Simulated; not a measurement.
Entries from a set of simulations; values are calculated unless marked as measured.

**Stack of 1T-CrSe2 under Sc2CCl2 MXene, upper layer turned by 180° in a perpendicular field**

The cell holds 8 atoms: 2 Se, 1 Cr, 2 Cl, 2 Sc and 1 C. Its edges and angles: a = 3.434 Å, b = 3.434 Å, c = 30.012 Å, α = 90.0°, β = 90.0°, γ = 120.0°. Regions: layer 1: 1T-CrSe2, 3 atoms (2 Se and 1 Cr); layer 2: Sc2CCl2 MXene, 5 atoms (2 Cl, 2 Sc and 1 C). Vacuum lies along c.

```xyz
8
Lattice="3.4341 0.0000 0.0000 -1.7170 2.9740 0.0000 0.0000 0.0000 30.0121" Properties=species:S:1:pos:R:3
Se    1.7170    0.9913    9.0000
Cr    0.0000    0.0000   10.5791
Se    0.0000    1.9827   12.1308
Cl    0.0000    0.0000   15.2503
Sc    1.7170    0.9913   16.9047
C     0.0000    1.9827   18.1272
Sc    0.0000    0.0000   19.3493
Cl    1.7170    0.9913   21.0121
```

```yaml
method: plane-wave DFT, PBE+U-D3(BJ), built-in PAW (and 3 further levels or steps)
program: unnamed code
settings_of_one_run: cutoff 420 eV, 18×18×1 k-mesh, smearing width 0.05 eV, collinear spin, 2 layers, stack of 1T-CrSe2 under Sc2CCl2 MXene, upper layer turned by 180°, PAW set soft 2, Hubbard terms Cr d U_eff 2 eV, starting moments -0.25 2.82 -0.24 -0 0 -0 -0 -0 μB
cost: 11 runs, 26 min in all on 4 threads of AMD EPYC 9R14 (Zen 4), shared host (the runs of this entry)
notes: The run is spin-polarised, with a total moment of 2.46 μB a cell (absolute 3.81). The program’s warnings: dispersion switch in reach, filled band counts differ across k points and stability check not made. There is no gap over 0.03 eV, with or without the field. Spin-orbit coupling is left out. The MXene’s terminations sit over the metal atoms of its far layer; the site over carbon or nitrogen, which some compounds prefer, was not run.
gap_without_field: none
work_function_upper_face: 5.75 eV
step_between_the_vacuum_levels: -0.131 eV
equivalent_conductor_thickness_atoms_held: 12.7 Å
equivalent_conductor_thickness_atoms_relaxed: 13.0 Å
```

The induced dipole equals that of a perfect conductor 12.65 Å thick, while the outer atoms lie 12.01 Å apart. The two faces differ: the vacuum level above lies 0.13 eV lower than the one below.

[Logs are printed without paths, hosts, clocks, repeated set-up lines and the standing remarks that a program may print on its own settings, such as how far it seeks lower states.]

[Hosts, paths, dates, database ids (printed as entryN), source tags and the programs' standing remarks are cut or masked in the printed files.]

[Maps of the electrostatic potential energy from the program leave out the sawtooth potential of an applied field or a dipole correction, so their vacuum need not be flat; planar profiles and work functions include it.]
